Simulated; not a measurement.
# Ti2NO2 MXene bilayer (AA) in a perpendicular field, part 3 of 4

Aim: how the Ti2NO2 MXene bilayer (AA) screens a field along its normal, and what the field does to its bands. A positive field points along +c.

Plane-wave DFT, PBE-D3(BJ), built-in PAW (the session's first sound run).

So far. Step 8 (Single point, field 0.35 V/Å): The dipole is 0.183 e·Å.

**9. Response, atoms held**

This step: plane-wave DFT, PBE-D3(BJ), built-in PAW; response to a field along the normal, atoms held.

The dipoles give the slope, and the difference of two potentials shows where the field is screened.

Numbers from this step:

```yaml
equivalent_conductor_thickness_p_eps_0ae: 12.28 Å
distance_between_the_outer_atoms: 11.21 Å
```

The dipole of the cell by applied field:

| applied field (V/Å) | dipole of the cell (e·Å) |
| --- | --- |
| -0.200 | -0.104 |
| -0.100 | -0.0522 |
| 0.000 | 1.9e-7 |
| 0.100 | 0.0522 |
| 0.200 | 0.104 |
| 0.350 | 0.183 |

Local field over the applied field, running mean. From the potentials at -0.1 and 0.1 V/Å; running mean over 2.5 Å. The local field over applied field by z:

| z (Å) | local field over applied field |
| --- | --- |
| 4.5 | 1.000 |
| 5.0 | 1.000 |
| 5.5 | 0.998 |
| 6.0 | 0.993 |
| 6.5 | 0.976 |
| 7.0 | 0.926 |
| 7.5 | 0.815 |
| 8.0 | 0.659 |
| 8.5 | 0.480 |
| 9.0 | 0.308 |
| 9.5 | 0.165 |
| 10.0 | 0.0776 |
| 10.5 | 0.0336 |
| 11.0 | 0.0178 |
| 11.5 | 0.00766 |
| 12.0 | -2.5e-5 |
| 12.5 | -0.00218 |
| 13.0 | -0.00276 |
| 13.5 | -0.00539 |
| 14.0 | -0.00725 |
| 14.5 | -0.00745 |
| 15.0 | -0.00739 |
| 15.5 | -0.00651 |
| 16.0 | -0.00370 |
| 16.5 | -0.00236 |
| 17.0 | -0.00134 |
| 17.5 | 0.00360 |
| 18.0 | 0.0135 |
| 18.5 | 0.0248 |
| 19.0 | 0.0547 |
| 19.5 | 0.120 |
| 20.0 | 0.241 |
| 20.5 | 0.404 |
| 21.0 | 0.584 |
| 21.5 | 0.752 |
| 22.0 | 0.886 |
| 22.5 | 0.961 |
| 23.0 | 0.988 |
| 23.5 | 0.997 |
| 24.0 | 0.999 |
| 24.5 | 1.000 |
| 25.0 | 1.000 |

Electrons, planar mean, per unit field. The induced electron density by z:

| z (Å) | induced electron density (e/Å³ per V/Å) |
| --- | --- |
| 4.5 | 4.0e-7 |
| 5.0 | 1.5e-6 |
| 5.5 | 6.1e-6 |
| 6.0 | 2.4e-5 |
| 6.5 | 9.3e-5 |
| 7.0 | 3.3e-4 |
| 7.5 | 0.00105 |
| 8.0 | 0.00275 |
| 8.5 | 0.00371 |
| 9.0 | 0.00164 |
| 9.5 | 7.5e-4 |
| 10.0 | 8.8e-5 |
| 10.5 | 4.2e-4 |
| 11.0 | 1.6e-4 |
| 11.5 | -1.1e-5 |
| 12.0 | -9.4e-5 |
| 12.5 | 1.2e-4 |
| 13.0 | -2.0e-5 |
| 13.5 | 1.1e-5 |
| 14.0 | 5.5e-5 |
| 14.5 | 1.3e-5 |
| 15.0 | -4.4e-5 |
| 15.5 | -3.4e-5 |
| 16.0 | 3.0e-6 |
| 16.5 | -6.3e-5 |
| 17.0 | -3.3e-5 |
| 17.5 | 1.3e-4 |
| 18.0 | -1.9e-4 |
| 18.5 | -3.9e-4 |
| 19.0 | -5.5e-5 |
| 19.5 | -1.8e-4 |
| 20.0 | -0.00191 |
| 20.5 | -0.00258 |
| 21.0 | -0.00357 |
| 21.5 | -0.00164 |
| 22.0 | -5.5e-4 |
| 22.5 | -1.6e-4 |
| 23.0 | -4.4e-5 |
| 23.5 | -1.1e-5 |
| 24.0 | -2.7e-6 |
| 24.5 | -6.6e-7 |
| 25.0 | -1.8e-7 |

By hand: between -0.1 and 0.1 V/Å the dipole changes by 0.1044 e·Å, a slope of 0.5220 e·Å²/V. A perfect conductor of thickness t has p = ε₀AEt, so t = 180.95 × 0.5220 / 7.691 = 12.28 Å (e/ε₀ = 180.95 V·Å, A in Å²).

The induced dipole is that of a conductor 12.28 Å thick.

**10. Relaxing in the field, field 0.1 V/Å**

This step: plane-wave DFT, PBE-D3(BJ), built-in PAW.

Now the atoms may follow the field. A weak field makes forces of meV/Å to tens of meV/Å, so the force tolerance is set well below the usual one.

File input.yaml:

```yaml
crystal:
  lattice:
    - [2.9800895706, 0.0, 0.0]
    - [-1.4900447853, 2.5808332737, 0.0]
    - [0.0, 0.0, 29.2142296506]
  atoms:
    - { symbol: O, position: [0.3333333333, 0.6666666667, 0.3080690509] }
    - { symbol: Ti, position: [0.6666666667, 0.3333333333, 0.3405415552] }
    - { symbol: "N", position: [0.0, 0.0, 0.3836686376] }
    - { symbol: Ti, position: [0.3333333333, 0.6666666667, 0.4268576928] }
    - { symbol: O, position: [0.6666666667, 0.3333333333, 0.4589620473] }
    - { symbol: O, position: [0.3333333333, 0.6666666667, 0.5410379527] }
    - { symbol: Ti, position: [0.6666666667, 0.3333333333, 0.5731423072] }
    - { symbol: "N", position: [0.0, 0.0, 0.6163313624] }
    - { symbol: Ti, position: [0.3333333333, 0.6666666667, 0.6594584448] }
    - { symbol: O, position: [0.6666666667, 0.3333333333, 0.6919309491] }
kpoints:
  mp_grid: { grid: [12, 12, 1] }
hamiltonian:
  xc: pbe
  dispersion: d3bj
scf:
  occupations: { method: fermi_dirac, width: 0.05 }
  convergence: { dr2_threshold: 1.0e-10 }
efield:
  axis: 3
  dipole_correction: true
  ramp_position: 0.9439
  ramp_width: 0.1123
  amplitude: 0.1
relax:
  f_tol: 0.001
  max_steps: 60
output:
  write_potential: true
  write_density: true
  volumetric_format: npy
```

On the command line:

```sh
> dft run input.yaml --threads 4 --pin off --max-ram 12288MiB --backend cpu --events-out ev --progress --plain --runs-dir out
```

Numbers of over 12 decimals in the logs are rounded to 6 here.

The log of the run:

```text
[...]
Crystal: 10 atoms, lattice volume = 224.690 Å³
Basis set: ecut = 420 eV, 4285 PW (Γ), exchange–correlation on 40×40×400 points (8 copies of the dense FFT grid, shifted against one another)
Bands: 51, of which v1, the nominal top of the filled ones, is band 41 counted from 1 (40 counted from 0)
Symmetry: 6 space group operations
k-points: 19 of 144 (time reversal used)
[...]
SCF iter   1: F=—  HF=-13066.208996 eV  |F-HF|=—  |Δ(HF+E_count)|=         —  Δρ=1.46e-1  dr2=5.33e1  ethr=3.10e-3  p=0.056 e·Å  D=4.53e-2 V/Å  ΔV_dip=-1.32 eV  dr2_dipole=2.61e-4  V_vac-E_F(+/−)=8.27/7.07 eV  ⟨swp⟩=6.7  Hψ=4282  notcnv=0
[...]
SCF iter  14: F=-13053.224493 eV  HF=-13053.224493 eV  |F-HF|=2.91e-10  |Δ(HF+E_count)|=  1.35e-10  Δρ=6.67e-8  dr2=1.02e-11  ethr=1.00e-12  p=0.052 e·Å  D=4.20e-2 V/Å  ΔV_dip=-1.23 eV  dr2_dipole=1.34e-15  V_vac-E_F(+/−)=6.38/5.08 eV  ⟨swp⟩=9.0  Hψ=5598  notcnv=0
SCF 1 converged in 14 iterations: F = -13053.224493 eV  dr2 = 1.02e-11
[...]
relax step   1: F+E_penalty+E_count = -13053.22449284 eV  Δ(F+E_penalty+E_count) = +0.000e0 eV  max|allowed force component| = 3.982e-2 eV/Å  Δτ_max = 0.0000 Å  (14 SCF iters, accepted)
[...]
SCF iter   9: F=-13053.224559 eV  HF=-13053.224559 eV  |F-HF|=1.71e-10  |Δ(HF+E_count)|=  1.95e-10  Δρ=5.05e-8  dr2=1.53e-11  ethr=1.00e-12  p=0.053 e·Å  D=4.28e-2 V/Å  ΔV_dip=-1.25 eV  dr2_dipole=5.04e-12  V_vac-E_F(+/−)=6.37/5.09 eV  ⟨swp⟩=7.8  Hψ=5072  notcnv=0
SCF 2 converged in 9 iterations: F = -13053.224559 eV  dr2 = 1.53e-11
relax step   2: F+E_penalty+E_count = -13053.22455867 eV  Δ(F+E_penalty+E_count) = -6.583e-5 eV  max|allowed force component| = 1.237e-2 eV/Å  Δτ_max = 0.0011 Å  (9 SCF iters, accepted)
SCF iter   1: F=—  HF=-13053.224624 eV  |F-HF|=—  |Δ(HF+E_count)|=         —  Δρ=5.00e-5  dr2=6.83e-5  ethr=4.27e-6  p=0.053 e·Å  D=4.28e-2 V/Å  ΔV_dip=-1.25 eV  dr2_dipole=4.56e-5  V_vac-E_F(+/−)=6.37/5.09 eV  ⟨swp⟩=1.3  Hψ=1279  notcnv=0  defer=6
[...]
SCF iter   8: F=-13053.224566 eV  HF=-13053.224566 eV  |F-HF|=5.82e-11  |Δ(HF+E_count)|=  5.33e-10  Δρ=6.48e-8  dr2=1.66e-11  ethr=1.00e-12  p=0.054 e·Å  D=4.32e-2 V/Å  ΔV_dip=-1.26 eV  dr2_dipole=6.84e-13  V_vac-E_F(+/−)=6.36/5.10 eV  ⟨swp⟩=8.1  Hψ=5252  notcnv=0
SCF 3 converged in 8 iterations: F = -13053.224566 eV  dr2 = 1.66e-11
relax step   3: F+E_penalty+E_count = -13053.22456624 eV  Δ(F+E_penalty+E_count) = -7.563e-6 eV  max|allowed force component| = 8.129e-4 eV/Å  Δτ_max = 0.0006 Å  (8 SCF iters, accepted)
[...]
the band table was solved once a step of the walk had ended and its energy, with any forces and stress, was formed, with the checks that follow a solve (4965 applications of the Hamiltonian). They found nothing against the state; the energy, forces and stress were not computed again (output.eigenvalues in the input reference)
[...]
SCF converged after 8 iterations
Free energy (F): -13053.224566 eV
[...]
Internal energy: -13053.168943 eV  (E = F + TS)
E sigma→0 (E₀):  -13053.196754 eV
Entropy (-TS):   -0.055623 eV (-5.562 meV/atom)
Fermi energy:    2.774789 eV
Dipole field:    D = 0.043210 V/Å  (p = 0.053655 e·Å, saw-weighted, corrected)
Work function:   not extracted (applied field tilts the vacuum); planar V_es + V_field profile in the machine report
[...]
--- Forces (eV/Å), atoms counted from 1 ---
  atom   1  O      0.00000000     0.00000000     0.00051816
  atom   2  Ti     0.00000000     0.00000000     0.00073179
  atom   3  N     -0.00000000    -0.00000000    -0.00074877
  atom   4  Ti     0.00000000     0.00000000    -0.00008133
  atom   5  O      0.00000000    -0.00000000    -0.00057665
  atom   6  O     -0.00000000     0.00000000     0.00015194
  atom   7  Ti    -0.00000000     0.00000000    -0.00020593
  atom   8  N     -0.00000000     0.00000000    -0.00081257
  atom   9  Ti     0.00000000    -0.00000000     0.00062339
  atom  10  O      0.00000000    -0.00000000     0.00040324
  max |Σ_I F_I| component: 3.26e-6 eV/Å
--- Band table (eV; the first three rows and the last of 19) ---
  k-point 0: bands = [... 37 lower, 0.4738, 0.4981, 0.4981, 2.7944, 2.7944, 2.8045, 2.8045, 3.5510, ... 6 higher]
  k-point 1: bands = [... 37 lower, 0.2291, 0.2580, 0.3767, 2.8758, 2.9037, 3.0475, 3.0648, 3.3973, ... 6 higher]
  k-point 2: bands = [... 37 lower, -0.1995, 0.1931, 0.3266, 2.6997, 2.7779, 3.4333, 3.4566, 3.6284, ... 6 higher]
  k-point 18: bands = [... 37 lower, -1.1135, -0.8940, -0.8905, 3.3496, 3.3573, 3.7443, 3.7450, 3.8016, ... 6 higher]
--- Relaxed structure (3 steps of the walk, 3 accepted, 0 SCFs on fresh bases) ---
  F+E_penalty+E_count = -13053.22456624 eV   max|allowed force component| = 8.129e-4 eV/Å
  atoms:
    - { symbol: O, position: [0.333333, 0.666667, 0.308020] }
    - { symbol: Ti, position: [0.666667, 0.333333, 0.340566] }
    - { symbol: N, position: [0, 0, 0.383670] }
    - { symbol: Ti, position: [0.333333, 0.666667, 0.426856] }
    - { symbol: O, position: [0.666667, 0.333333, 0.458965] }
    - { symbol: O, position: [0.333333, 0.666667, 0.541046] }
    - { symbol: Ti, position: [0.666667, 0.333333, 0.573150] }
    - { symbol: N, position: [0, 0, 0.616341] }
    - { symbol: Ti, position: [0.333333, 0.666667, 0.659493] }
    - { symbol: O, position: [0.666667, 0.333333, 0.691893] }
```

Run time: 13 s. Hardware: 4 threads of Intel Xeon Platinum 8488C (Sapphire Rapids), shared host; peak memory 0.71 GiB.

No atom moved by 0.005 Å in the relaxation.

Numbers from this step:

```yaml
energy_at_zero_smearing: -13053.1968 eV
dipole_along_the_normal: 0.05365 e·Å
```

The relaxation took 3 steps and lowered the energy by 7.3e-5 eV; the largest force on the free atoms ends at 8.1e-4 eV/Å.

The dipole is 0.0537 e·Å.

**11. Field on, atoms free, field -0.1 V/Å**

The opposite sign, again from the field-free geometry; the difference of the two cancels what relaxes without a field.

input.yaml, as its differences from that of step 10:

```diff
@@ -29,3 +29,3 @@
   ramp_width: 0.1123
-  amplitude: 0.1
+  amplitude: -0.1
 relax:
```

The log of the run:

```text
[...]
Crystal: 10 atoms, lattice volume = 224.690 Å³
Basis set: ecut = 420 eV, 4285 PW (Γ), exchange–correlation on 40×40×400 points (8 copies of the dense FFT grid, shifted against one another)
Bands: 51, of which v1, the nominal top of the filled ones, is band 41 counted from 1 (40 counted from 0)
Symmetry: 6 space group operations
k-points: 19 of 144 (time reversal used)
[...]
- { symbol: N, position: [0, 0, 0.383659] }
    - { symbol: Ti, position: [0.333333, 0.666667, 0.426850] }
    - { symbol: O, position: [0.666667, 0.333333, 0.458954] }
    - { symbol: O, position: [0.333333, 0.666667, 0.541034] }
    - { symbol: Ti, position: [0.666667, 0.333333, 0.573144] }
    - { symbol: N, position: [0, 0, 0.616330] }
    - { symbol: Ti, position: [0.333333, 0.666667, 0.659434] }
    - { symbol: O, position: [0.666667, 0.333333, 0.691980] }
[key lines of the parts left out:]
SCF converged after 8 iterations
Free energy (F): -13053.224566 eV
Fermi energy:    2.774955 eV
Dipole field:    D = -0.043210 V/Å  (p = -0.053654 e·Å, saw-weighted, corrected)
```

The job ended after 12 s (4 threads; peak memory 0.71 GiB; 47 s of CPU time).

Hardly anything moved in the relaxation; the energy changed by under 0.2 meV an atom.

Numbers from this step:

- dipole along the normal: -0.05365 e·Å

The relaxation took 3 steps and lowered the energy by 7.3e-5 eV; the largest force on the free atoms ends at 8.1e-4 eV/Å.

The dipole is -0.0537 e·Å.

**12. Response, atoms relaxed**

This step: plane-wave DFT, PBE-D3(BJ), built-in PAW; response to a field along the normal, atoms relaxed.

The same analysis on the two relaxed runs holds the ionic part too; their mesh is coarser, so small differences from the held value can come from that.

Numbers from this step:

| Property | Result |
| --- | --- |
| equivalent conductor thickness p/(ε₀AE) | 12.62 Å |

The dipole of the cell by applied field:

| applied field (V/Å) | dipole of the cell (e·Å) |
| --- | --- |
| -0.1000 | -0.0537 |
| 0.1000 | 0.0537 |

Local field over the applied field, running mean. From the potentials at -0.1 and 0.1 V/Å; running mean over 2.5 Å. Local field over applied field against z:

| z (Å) | local field over applied field |
| --- | --- |
| 4.5 | 1.000 |
| 5.0 | 1.000 |
| 5.5 | 0.998 |
| 6.0 | 0.993 |
| 6.5 | 0.973 |
| 7.0 | 0.892 |
| 7.5 | 0.764 |
| 8.0 | 0.735 |
| 8.5 | 0.483 |
| 9.0 | 0.215 |
| 9.5 | 0.0831 |
| 10.0 | 0.0424 |
| 10.5 | -0.120 |
| 11.0 | -0.0523 |
| 11.5 | 0.0382 |
| 12.0 | 0.0449 |
| 12.5 | 0.00578 |
| 13.0 | 0.00373 |
| 13.5 | -0.00580 |
| 14.0 | -6.4e-4 |
| 14.5 | -0.00105 |
| 15.0 | -0.00139 |
| 15.5 | -0.00456 |
| 16.0 | -0.00270 |
| 16.5 | 0.00407 |
| 17.0 | 0.0209 |
| 17.5 | 0.0557 |
| 18.0 | -0.00240 |
| 18.5 | -0.125 |
| 19.0 | -0.0326 |
| 19.5 | 0.0936 |
| 20.0 | 0.132 |
| 20.5 | 0.353 |
| 21.0 | 0.664 |
| 21.5 | 0.755 |
| 22.0 | 0.816 |
| 22.5 | 0.953 |
| 23.0 | 0.987 |
| 23.5 | 0.997 |
| 24.0 | 0.999 |
| 24.5 | 1.000 |
| 25.0 | 1.000 |

Electrons, planar mean, per unit field. Table of induced electron density by z:

z (Å), induced electron density (e/Å³ per V/Å) and a bar from the least value:
```
      5.0     0.0000 ##################
      5.5     0.0000 ##################
      6.0     0.0000 ##################
      6.5     0.0001 ##################
      7.0     0.0004 ##################
      7.5     0.0013 ###################
      8.0     0.0049 #####################
      8.5     0.0183 ############################
      9.0    -0.0016 #################
      9.5    -0.0344 
     10.0     0.0007 ###################
     10.5     0.0158 ###########################
     11.0     0.0012 ###################
     11.5     0.0016 ###################
     12.0    -0.0011 ##################
     12.5     0.0000 ##################
     13.0    -0.0005 ##################
     13.5     0.0011 ###################
     14.0     0.0016 ###################
     14.5     0.0002 ##################
     15.0    -0.0008 ##################
     15.5    -0.0026 #################
     16.0     0.0009 ###################
     16.5    -0.0007 ##################
     17.0     0.0012 ###################
     17.5    -0.0009 ##################
     18.0    -0.0013 #################
     18.5    -0.0062 ###############
     19.0    -0.0153 ##########
     19.5     0.0223 ##############################
     20.0     0.0217 ##############################
     20.5    -0.0186 ########
     21.0    -0.0089 #############
     21.5    -0.0023 #################
     22.0    -0.0006 ##################
     22.5    -0.0002 ##################
     23.0     0.0000 ##################
     23.5     0.0000 ##################
     24.0     0.0000 ##################
```

The induced dipole is that of a conductor 12.62 Å thick.

(Continued in part 4 of 4.)

[Logs are printed without paths, hosts, clocks, repeated set-up lines and the standing remarks that a program may print on its own settings, such as how far it seeks lower states.]

[Hosts, paths, dates, database ids (printed as entryN), source tags and the programs' standing remarks are cut or masked in the printed files.]

[Maps of the electrostatic potential energy from the program leave out the sawtooth potential of an applied field or a dipole correction, so their vacuum need not be flat; planar profiles and work functions include it.]
